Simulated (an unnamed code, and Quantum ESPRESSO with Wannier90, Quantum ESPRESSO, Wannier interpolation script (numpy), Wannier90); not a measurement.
**honeycomb Bi sheet capped with Br on both sides in the unnamed code and in Quantum ESPRESSO with Wannier90**

The same cell of honeycomb Bi sheet capped with Br on both sides goes through two programs. Which numbers are robust?

Calculated with the unnamed code, and Quantum ESPRESSO with Wannier90; PBE, plane waves, spinors with spin–orbit coupling; Wannier interpolation.

**1. The starting structure**

The cell holds 4 atoms: 2 Bi and 2 Br. Cell: a = 5.428 Å, b = 5.428 Å, c = 18.510 Å, α = 90.0°, β = 90.0°, γ = 120.0°. own sheet built from covalent radii, 13 A of vacuum; start for a relaxation. Vacuum lies along c.

 

**2. Coarse relaxation**

The built sheet is only a guess, so atoms and in-plane cell are relaxed first, cheaply: no spin–orbit coupling and a coarse mesh. The height of the cell is held.

input.yaml reads:

```yaml
crystal:
  lattice:
    - [5.4275, 0.0, 0.0]
    - [-2.71375, 4.700353, 0.0]
    - [0.0, 0.0, 18.51]
  atoms:
    - { symbol: Bi, position: [0.33333333, 0.66666667, 0.50405186] }
    - { symbol: Bi, position: [0.66666667, 0.33333333, 0.49594814] }
    - { symbol: Br, position: [0.33333333, 0.66666667, 0.64883847] }
    - { symbol: Br, position: [0.66666667, 0.33333333, 0.35116153] }
kpoints:
  mp_grid: { grid: [4, 4, 1] }
scf:
  occupations: { method: fermi_dirac, width: 0.05 }
  max_iter: 100
  lower_state_search: "off"
hamiltonian:
  xc: pbe
  pseudopotentials: { kind: paw, paw: { folder: soft_1 } }
relax:
  adjacent_minimum: "off"
  f_tol: 0.05
  max_steps: 40
  cell: { fix: [c, alpha, beta] }
```

Run with:

```console
> dft run input.yaml --threads 4 --pin off --max-ram 10240MiB --backend cpu --events-out ev --progress --plain --runs-dir out
```

Numbers of over 12 decimals in the logs are rounded to 6 here.

The log of the run:

```text
Engine: dft, aarch64-unknown-linux-gnu
Pseudopotentials: kind: paw
Pseudopotential: Bi, paw, valence charge 15, recommended cutoff 420 eV (normal), soft_1/Bi.paw
Pseudopotential: Br, paw, valence charge 7, recommended cutoff 420 eV (normal), soft_1/Br.paw
Functional definition: PBE
  parameter kappa = 0.804
  parameter beta = 0.066725
  exchange = pbe_x(kappa = kappa, mu = beta*pi^2/3)
[...]
cell:  # Å, volume = 481.4385 Å³
    - [5.480269, 0.0, 0]
    - [-2.740134, 4.746052, 0]
    - [0, 0, 18.51]
  atoms:
    - { symbol: Bi, position: [0.333333, 0.666667, 0.495624] }
    - { symbol: Bi, position: [0.666667, 0.333333, 0.504376] }
    - { symbol: Br, position: [0.333333, 0.666667, 0.639668] }
    - { symbol: Br, position: [0.666667, 0.333333, 0.360332] }
[key lines of the parts left out:]
SCF converged after 6 iterations
Free energy (F): -30366.172481 eV
Fermi energy:    -1.738550 eV
P = ⅓ Tr σ = -0.0179 GPa (-0.179 kbar)
```

It took 4.2 s on 4 threads of Arm Neoverse V2, shared host; peak memory 0.64 GiB.

Relaxation path:

```csv
step,energy less that of the first step (eV),largest force component (eV/Å),pressure (GPa),volume (Å³)
1,0.0000,0.3682,0.04,472.21
2,-0.0883,0.1612,0.06,482.21
3,-0.0906,0.0667,0.02,481.39
4,-0.0914,0.0030,-0.02,481.44
5*,-0.0915,0.0031,-0.02,481.44
```

Relaxation steps marked * repeat the geometry before them on a plane-wave basis chosen anew for their cell, so energy and pressure can jump there.

Forces are held to the 12 operations that the run works with; a distortion that breaks them can't arise in this run.

```csv
cell as run,before,after,change
a (Å),5.428,5.480,+1.0 %
b (Å),5.428,5.480,+1.0 %
```

The atoms that moved most (Å, along periodic axes as changes of fractional coordinates times the final cell, across vacuum about the mean position):

```csv
atom,dx,dy,dz,length
Br3,0.000,0.000,-0.170,0.170
Br4,0.000,0.000,0.170,0.170
Bi2,0.000,0.000,0.156,0.156
Bi1,0.000,0.000,-0.156,0.156
```

The relaxed structure:

```xyz
4
Lattice="5.4803 0.0000 0.0000 -2.7401 4.7461 0.0000 0.0000 0.0000 18.5100" Properties=species:S:1:pos:R:3
Bi    0.0000    3.1640    9.1740
Bi    2.7401    1.5820    9.3360
Br    0.0000    3.1640   11.8403
Br    2.7401    1.5820    6.6697
```

**3. Relaxation**

A finer mesh and a tighter force limit carry the relaxation on; a new start also renews the basis for the changed cell.

input.yaml, the sections that differ from step 2:

```yaml
crystal:
  lattice:
    - [5.4802688782, 0.0, 0.0]
    - [-2.7401344391, 4.7460520681, 0.0]
    - [0.0, 0.0, 18.51]
  atoms:
    - { symbol: Bi, position: [0.3333333333, 0.6666666667, 0.4956239921] }
    - { symbol: Bi, position: [0.6666666667, 0.3333333333, 0.5043760079] }
    - { symbol: Br, position: [0.3333333333, 0.6666666667, 0.6396681935] }
    - { symbol: Br, position: [0.6666666667, 0.3333333333, 0.3603318065] }
kpoints:
  mp_grid: { grid: [5, 5, 1] }
relax:
  adjacent_minimum: "off"
  f_tol: 0.01
  max_steps: 60
  cell: { fix: [c, alpha, beta] }
# scf, hamiltonian: as in step 2
```

The log of the run:

```text
[...]
Crystal: 4 atoms, lattice volume = 481.438 Å³
Basis set: ecut = 420 eV, 9379 PW (Γ), exchange–correlation on 80×80×250 points (8 copies of the dense FFT grid, shifted against one another)
Bands: 27, of which v1, the nominal top of the filled ones, is band 22 counted from 1 (21 counted from 0)
Symmetry: 12 space group operations
[...]
k-points: 5 of 25
[...]
--- Relaxed structure (5 steps of the walk, 4 accepted, 1 SCFs on fresh bases) ---
[...]
cell:  # Å, volume = 478.2756 Å³
    - [5.462237, 0.0, 0]
    - [-2.731119, 4.730436, 0]
    - [0, 0, 18.51]
  atoms:
    - { symbol: Bi, position: [0.333333, 0.666667, 0.495528] }
    - { symbol: Bi, position: [0.666667, 0.333333, 0.504472] }
    - { symbol: Br, position: [0.333333, 0.666667, 0.639612] }
    - { symbol: Br, position: [0.666667, 0.333333, 0.360388] }
[key lines of the parts left out:]
SCF converged after 5 iterations
Free energy (F): -30366.192891 eV
Fermi energy:    -1.656614 eV
P = ⅓ Tr σ = -0.0004 GPa (-0.004 kbar)
```

Run time: 5.4 s. Hardware: 4 threads; peak memory 0.71 GiB.

Relaxation path:

```csv
step,energy less that of the first step (eV),largest force component (eV/Å),pressure (GPa),volume (Å³)
1,0.0000,0.0138,-0.04,481.44
2,0.0002,0.0270,-0.01,479.33
3,-0.0004,0.0192,0.00,479.70
4,-0.0005,0.0145,0.00,479.12
5,-0.0006,0.0007,0.00,478.28
6*,-0.0005,0.0007,0.00,478.28
```

Relaxation steps marked * repeat the geometry before them on a plane-wave basis chosen anew for their cell, so energy and pressure can jump there. Relaxation step 2 was tried and not accepted.

Forces are held to the 12 operations that the run works with; a distortion that breaks them can't arise in this run.

```csv
cell as run,before,after,change
a (Å),5.480,5.462,-0.3 %
b (Å),5.480,5.462,-0.3 %
```

The relaxed structure:

```cif
data_structure
_symmetry_space_group_name_H-M 'P 1'
_symmetry_Int_Tables_number 1
_cell_length_a 5.4622
_cell_length_b 5.4622
_cell_length_c 18.5100
_cell_angle_alpha 90.000
_cell_angle_beta 90.000
_cell_angle_gamma 120.000
_cell_volume 478.28
loop_
_atom_site_label
_atom_site_type_symbol
_atom_site_fract_x
_atom_site_fract_y
_atom_site_fract_z
_atom_site_occupancy
Bi1 Bi 0.33333 0.66667 0.49553 1
Bi2 Bi 0.66667 0.33333 0.50447 1
Br3 Br 0.33333 0.66667 0.63961 1
Br4 Br 0.66667 0.33333 0.36039 1
```

**4. Self-consistent run, the unnamed code**

A spin Hall current needs spin–orbit coupling here, so the states are spinors from the start. The run fixes the density and the energy scale for the windows of the Wannier step. A path through the zone is solved too, as a test for the model.

input.yaml reads:

```yaml
crystal:
  lattice:
    - [5.4622374661, 0.0, 0.0]
    - [-2.731118733, 4.7304364071, 0.0]
    - [0.0, 0.0, 18.51]
  atoms:
    - { symbol: Bi, position: [0.3333333333, 0.6666666667, 0.4955275437] }
    - { symbol: Bi, position: [0.6666666667, 0.3333333333, 0.5044724563] }
    - { symbol: Br, position: [0.3333333333, 0.6666666667, 0.6396117792] }
    - { symbol: Br, position: [0.6666666667, 0.3333333333, 0.3603882208] }
kpoints:
  mp_grid: { grid: [5, 5, 1] }
  band_path:
    path:
      - [0.0, 0.0, 0.0]
      - [0.5, 0.0, 0.0]
      - [0.3333333333, 0.3333333333, 0.0]
      - [0.0, 0.0, 0.0]
    npoints: 15
scf:
  occupations: { method: fermi_dirac, width: 0.05 }
  n_extra_bands: 10
  max_iter: 120
  lower_state_search: "off"
hamiltonian:
  xc: pbe
  pseudopotentials: { kind: paw_fr, paw: { folder: soft_1 } }
magnetization:
  noncollinear: true
  spin_orbit: true
output:
  write_bands: true
  eigenvalues: true
checkpoint:
  write: ck
```

The log of the run:

```text
[...]
non-collinear run that drives no moment, with spin-orbit: no starting moment large enough to seed its density (crystal.atoms[].spin), no starting occupations that ask for one, no magnetisation constraint and no magnetic field, so the semilocal B_xc is pinned to zero
Crystal: 4 atoms, lattice volume = 478.276 Å³
Basis set: ecut = 420 eV, 9259 PW (Γ)
[...]
k-point 0: bands = [... 40 lower, -3.5837, -3.5837, -2.7966, -2.7966, -1.6439, -1.6439, -0.3859, -0.3859, ... 6 higher]
  k-point 1: bands = [... 40 lower, -3.5604, -3.5604, -3.0034, -3.0034, -1.2392, -1.2392, -0.3172, -0.3172, ... 6 higher]
  k-point 2: bands = [... 40 lower, -3.4872, -3.4872, -3.2114, -3.2114, -0.6237, -0.6237, -0.2655, -0.2655, ... 6 higher]
  k-point 4: bands = [... 40 lower, -3.5732, -3.5732, -2.7817, -2.7817, -0.8843, -0.8843, -0.0979, -0.0979, ... 6 higher]
[key lines of the parts left out:]
SCF converged after 8 iterations
Magnetization: |M| = 0.0000 μB,  M = (+0.0000, +0.0000, +0.0000) μB
Free energy (F): -30450.869296 eV
Fermi energy:    -2.164492 eV
```

It took 42 s on 4 threads; peak memory 2.1 GiB.

This step gave:

```yaml
fermi_energy: -2.164 eV
gap_the_smaller_of_mesh_and_path: 0.863 eV
```

The run, held to time reversal, converged; its Fermi energy lies at -2.16 eV on this program's zero.

**5. Topological invariants**

The run restarts from the converged density, follows the filled states over planes of the zone, and reads parities where the symmetry of the state allows it.

input.yaml: that of step 4 with these lines changed.

```diff
@@ -12,9 +12,2 @@
   mp_grid: { grid: [5, 5, 1] }
-  band_path:
-    path:
-      - [0.0, 0.0, 0.0]
-      - [0.5, 0.0, 0.0]
-      - [0.3333333333, 0.3333333333, 0.0]
-      - [0.0, 0.0, 0.0]
-    npoints: 15
 scf:
@@ -30,6 +23,5 @@
   spin_orbit: true
+checkpoint:
+  read: ck
 output:
-  write_bands: true
-  eigenvalues: true
-checkpoint:
-  write: ck
+  topological_invariants: true
```

The log of the run:

```text
[...]
Crystal: 4 atoms, lattice volume = 478.276 Å³
Basis set: ecut = 420 eV, 9259 PW (Γ)
Bands: 54, of which v1, the nominal top of the filled ones, is band 44 counted from 1 (43 counted from 0)
Symmetry: 12 space group operations + 12 with time reversal
[...]
k-points: 5 of 25
[...]
--- Topological invariants of the lowest 44 bands, as many as the electrons (of this functional, at the state reached) ---
  two sampled axes: the sheet's index is ν = 1
  bands 44 and 45 are separated throughout the plane, as estimated from the states at the SCF's k-points
  smallest direct gap kept (no minimum is searched for): 1.1526 eV, known to 2.7e-4 eV, at k = (0.0000, 0.0000, 0.0000) in reciprocal vectors
  plane       ν
  k3 = 0      1
[key lines of the parts left out:]
Converged-ψ floor refinement (derivative, response, wavefunction or occupation consumer): ⟨swp⟩=7.8  Hψ=1157  notcnv=0
SCF converged after 3 iterations
Magnetization: |M| = 0.0000 μB,  M = (+0.0000, +0.0000, +0.0000) μB
Free energy (F): -30450.869296 eV
Fermi energy:    -2.164408 eV
```

Elapsed: 29 s, on 4 threads; peak memory 1.6 GiB.

Planes of the zone:

```csv
normal,place,result
b3,centre,ν = 1
```

Odd-parity filled bands at the time-reversal-invariant points:

```csv
k,odd bands
"(0.0, 0.0, 0.0)",20
"(0.0, 0.5, 0.0)",22
"(0.5, 0.0, 0.0)",22
"(0.5, 0.5, 0.0)",22
```

The Z₂ index is 1: the filled bands are those of a quantum spin Hall system, with protected edge states across the direct gap.

**6. Overlaps and projections**

The dense sums are done on a tight-binding model made from this coarse mesh. The frozen window covers the Fermi energy, where the model has to be best; the outer window reaches high to give the trial orbitals states to project on.

Trial orbitals: Bi 6s, Bi 6p, Br 4s and Br 4p (32 spinor functions). The windows are counted from -2.08 eV, midway between the highest filled and the lowest empty state of the run before: outer to 10.0 eV above it, frozen to 2.3 eV.

input.yaml: that of step 5 with these lines changed.

```diff
@@ -26,2 +26,10 @@
 output:
-  topological_invariants: true
+  wannier:
+    kmesh: [3, 3, 1]
+    projections:
+      - { species: Bi, l: s, shell: 6 }
+      - { species: Bi, l: p, shell: 6 }
+      - { species: Br, l: s, shell: 4 }
+      - { species: Br, l: p, shell: 4 }
+    seedname: w
+    disentanglement: { window: [-16.94, 7.92], frozen_window: [-16.94, 0.2] }
```

The log of the run:

```text
[...]
Crystal: 4 atoms, lattice volume = 478.276 Å³
Basis set: ecut = 420 eV, 9259 PW (Γ)
Bands: 54, of which v1, the nominal top of the filled ones, is band 44 counted from 1 (43 counted from 0)
Symmetry: 12 space group operations + 12 with time reversal
[...]
k-points: 5 of 25
Projection manifold: j_resolved (fully-relativistic pseudo-atomic orbitals)
[...]
k-point 0: bands = [... 40 lower, -3.5836, -3.5836, -2.7965, -2.7965, -1.6439, -1.6439, -0.3858, -0.3858, ... 6 higher]
  k-point 1: bands = [... 40 lower, -3.5604, -3.5604, -3.0034, -3.0034, -1.2391, -1.2391, -0.3171, -0.3171, ... 6 higher]
  k-point 2: bands = [... 40 lower, -3.4872, -3.4872, -3.2114, -3.2114, -0.6236, -0.6236, -0.2655, -0.2655, ... 6 higher]
  k-point 4: bands = [... 40 lower, -3.5732, -3.5732, -2.7816, -2.7816, -0.8842, -0.8842, -0.0979, -0.0979, ... 6 higher]
[key lines of the parts left out:]
SCF converged after 3 iterations
Magnetization: |M| = 0.0000 μB,  M = (+0.0000, +0.0000, +0.0000) μB
Free energy (F): -30450.869296 eV
Fermi energy:    -2.164408 eV
```

Wall time 60 s (4 threads); peak memory 2.3 GiB.

The run warns that some states missed the solver's threshold; the test on the path below shows whether that reached the model.

The run wrote the overlaps, projections and energies for the next step.

**7. Interpolation on dense meshes**

Now the model is summed over the zone. Several meshes show the convergence; the finer ones use the symmetry of the state to skip equivalent points.

A script picks the subspace from the projections, lowers the spread by a short descent, and takes spin and orbital operators from the orthonormalised projections. Pairs of states closer than 0.02 eV are damped in the spin and orbital sums (the key broadening serves the optics alone). Meshes are rounded to multiples of the Wannier mesh, and the results are averaged over the point group, which imposes its zeros and equalities. The tops of the windows are set anew from the energies on the Wannier mesh. The cell holds 18.5 Å along the normal, vacuum included. Logs give S/cm of that cell; tables and results give the sheet's conductance, and components with a current or field along the normal have no meaning.

berry.in reads:

```
seed = w
model = projections
fermi_energy = -2.07518
temperature = 300
threads = 4
meshes = 36 36 1  75 75 1  111 111 1
reduce_mesh = true
outer_window = -16.94 7.81
frozen_window = -16.94 0.45
subspace_iterations = 15
spread_steps = 150
start = atomic
broadening = 0.2
bands_file = bands.tsv
path = 0 0 0  0.5 -0 -0  0.33333333 0.33333333 -0  0 0 0
check_window = 1.93
```

Run with:

```console
> python berry.py berry.in
```

The log of the run:

```text
Wannier interpolation of Berry-phase quantities

 bands 94, functions 32, k-points 9 (3 3 1), neighbours 8
 states in the outer window: 62 to 70; frozen: 28 to 30
 subspace: Omega_I = 41.8892 A^2 after 15 iterations; least singular value of the projections 5.37e-01; spread descent 150 steps; share on the trial orbitals 0.9935
 total spread 50.6897 A^2
   n      centre (A)                     spread (A^2)
   1    0.5317    3.4819    9.3785     1.9540
   2   -0.5650    3.4874    9.3528     1.9007
   3    3.3157    1.2433    9.1995     1.9088
   4    3.3117    1.2491    9.2017     1.9354
   5    0.0685    3.1778    8.4814     2.1119
   6   -0.0143    3.1671    8.4679     2.0895
[...]
sums are averaged over 24 operations of the point group (12 with time reversal)

 bands on the path within 1.93 eV of the Fermi level: miss against the run's own, r.m.s. 25.3 meV, largest 82 meV (688 levels)
 model ready after 2 s

 anomalous Hall conductivity at the Fermi level (S/cm)
   mesh            T = 0: yz          zx          xy    |  T: yz          zx          xy       seconds   points summed
   36   36    1          0.0         0.0         0.0  |         0.0         0.0         0.0       0.8      1296
   75   75    1          0.0         0.0         0.0  |         0.0         0.0         0.0       0.4       585
  111  111    1          0.0         0.0         0.0  |         0.0         0.0         0.0       0.8      1197
 mesh 36 36 1: spin Hall z:xy x:yz y:zx     222.3      -2.3       8.2; orbital      60.9      29.0      -5.7; Nernst   0.000   0.000   0.000
 mesh 75 75 1: spin Hall z:xy x:yz y:zx     222.0      -2.3       8.2; orbital      60.8      29.0      -5.7; Nernst   0.000   0.000   0.000
 mesh 111 111 1: spin Hall z:xy x:yz y:zx     222.0      -2.3       8.2; orbital      60.8      29.0      -5.7; Nernst   0.000   0.000   0.000
 largest part removed by the averaging on the shifted mesh 36 36 1 (noise of model and mesh): ahc 0, shc 0, ohc 1

 at the Fermi level, T = 300 K: states below 24.000, density of states 0.000 /eV a cell
[...]
plasma energies xx yy zz (eV):    0.000    0.000    0.000
[...]
spin Hall conductivity ((hbar/e) S/cm); rows current, columns field
   x       -15.2        0.0        0.0
             0.0       15.2       -2.3
             0.0       -8.2        0.0
   y         0.0       15.2        2.3
            15.2        0.0        0.0
             8.2        0.0        0.0
   z         0.0      222.0        0.0
          -222.0        0.0        0.0
             0.0        0.0        0.0
 orbital (atom-centred) Hall conductivity ((hbar/e) S/cm); rows current, columns field
   x       -54.8        0.0        0.0
             0.0       54.8       29.0
             0.0        5.7        0.0
   y         0.0       54.8      -29.0
            54.8        0.0        0.0
            -5.7        0.0        0.0
   z         0.0       60.8        0.0
           -60.8        0.0        0.0
             0.0        0.0        0.0
[...]
done after 4 s
```

Elapsed: 4 s, on 4 threads; peak memory 0.11 GiB.

The model follows the run's bands within 1.93 eV of the Fermi energy to 25 meV r.m.s. and 82 meV at worst, inside the 50 and 400 meV that were set as limits.

On the meshes from coarse to fine the spin Hall component z:xy at 300 K reads 1.062, 1.061 and 1.061 (hbar/e) e²/h. The last step changes it by under 1 %, so at the Fermi energy the sum has settled for this model.

T = 300 K, mesh [111, 111, 1]. Spin Hall conductivity, z:xy against shift of the Fermi energy, zero at the neutral filling:

shift of the Fermi energy (eV), spin Hall conductivity, z:xy ((hbar/e) e²/h) and a bar from the least value:
```
    -1.50       0.11 
    -1.40       0.73 ####################
    -1.30       0.98 ###########################
    -1.20       0.96 ###########################
    -1.10       0.69 ##################
    -1.00       0.46 ###########
    -0.90       0.49 ############
    -0.80       0.64 #################
    -0.65       0.83 #######################
    -0.55       0.92 ##########################
    -0.45       1.02 #############################
    -0.35       1.06 ##############################
    -0.25       1.06 ##############################
    -0.15       1.06 ##############################
    -0.05       1.06 ##############################
     0.00       1.06 ##############################
     0.05       1.06 ##############################
     0.15       1.06 ##############################
     0.25       1.06 ##############################
     0.35       1.06 ##############################
     0.45       1.04 #############################
     0.55       0.99 ############################
     0.65       0.95 ###########################
     0.80       0.91 #########################
     0.90       0.91 #########################
     1.00       0.85 #######################
     1.10       0.63 #################
     1.20       0.48 ############
     1.30       0.46 ###########
     1.40       0.50 ############
     1.50       0.66 #################
```

[end of part 1 of 2]

[Logs and program files are shortened in this print: banners, set-up blocks, solver, clock and traceback lines can be left out without a mark of their own.]

[Logs are printed without paths, hosts, clocks, repeated set-up lines and the standing remarks that a program may print on its own settings, such as how far it seeks lower states.]

[Hosts, paths, dates, database ids (printed as entryN), source tags and the programs' standing remarks are cut or masked in the printed files.]

[Where a cell is said to come from a database of computed structures, the database is the Materials Project.]

[Lattice constants of own cells that a recipe calls measured were typed without a cited source.]

[This study's Quantum ESPRESSO runs used version 7.5.]
